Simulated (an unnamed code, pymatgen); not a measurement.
## What does Cd₃Cu look like in a diffractometer?

Space group Fm-3m (no. 225), a = 6.7351 Å.

```csv
site,atom,x,y,z
4b,Cd,1/2,0,0
8c,Cd,1/4,1/4,3/4
4a,Cu,0,0,0
```

A made-up structure: cell and coordinates come from a PBE relaxation of a made-up starting structure.

Q: Which lines appear with Ag Kα (mean) X-rays, λ = 0.560885 Å between 2° and 35°, and how strong are they (all lines; isotropic B of 0.38 Å² (Cd) and 0.33 Å² (Cu))?

```
2θ (°)   d (Å)      I       hkl
 8.272  3.8885    2.8       111
 9.554  3.3675    1.5       200
13.527  2.3812  100.0       220
15.876  2.0307    1.5       311
16.587  1.9442    0.5       222
19.175  1.6838   17.9       400
20.914  1.5451    0.7       331
21.464  1.5060    0.6       420
23.541  1.3748   36.4       422
24.991  1.2962    0.5  511, 333
27.248  1.1906   10.9       440
28.522  1.1384    0.5       531
28.936  1.1225    0.3  442, 600
30.538  1.0649   14.4       620
31.691  1.0271    0.2       533
32.067  1.0153    0.2       622
33.535  0.9721    3.4       444
34.599  0.9431    0.3  551, 711
34.947  0.9340    0.1       640
```

The strongest lines are 220 at 13.53°, 422 at 23.54° and 400 at 19.18°. These are simulated lines (pymatgen; kinematic powder X-ray diffraction, neutral independent atoms without anomalous dispersion, Lorentz-polarisation factor of an unpolarised beam without monochromator).

Intensity goes as |F|² × multiplicity × Lorentz-polarisation factor, with F = Σ f exp(−B s²) × Σ exp 2πi(hx + ky + lz) over the elements, s = sin θ/λ (f in electrons):

| hkl | s (Å⁻¹) | Cd: f·T × phase sum | Cu: f·T × phase sum | abs F | m | LP | I |
| --- | --- | --- | --- | --- | --- | --- | --- |
| 220 | 0.210 | 37.72 × (12.00) | 22.85 × (4.00) | 544.0 | 12 | 141.2 | 100.0 |
| 422 | 0.364 | 28.58 × (12.00) | 16.91 × (4.00) | 410.6 | 24 | 45.2 | 36.4 |
| 620 | 0.470 | 23.82 × (12.00) | 13.55 × (4.00) | 340.1 | 24 | 26.0 | 14.4 |

For 220, |F| is 100 % of what all atoms in phase would give; for 620 it is 100 %.

Measured cost of the runs behind these results (Cd3Cu), all on 4 threads of Intel Xeon Platinum 8259CL at 2.50GHz (Skylake/Cascade Lake), shared host:

| program | run | level | atoms | k-mesh | cutoff | wall time |
| --- | --- | --- | --- | --- | --- | --- |
| pymatgen | X-ray powder pattern | – | – | – | – | 1.7 s |
| unnamed code | cell relaxation | PBE, spin-polarised | 4 | 7×7×7 | 420 eV | 7.5 s |

[Logs are printed without paths, hosts, clocks, repeated set-up lines and the standing remarks that a program may print on its own settings, such as how far it seeks lower states.]

[A formula made up here can match a known compound.]
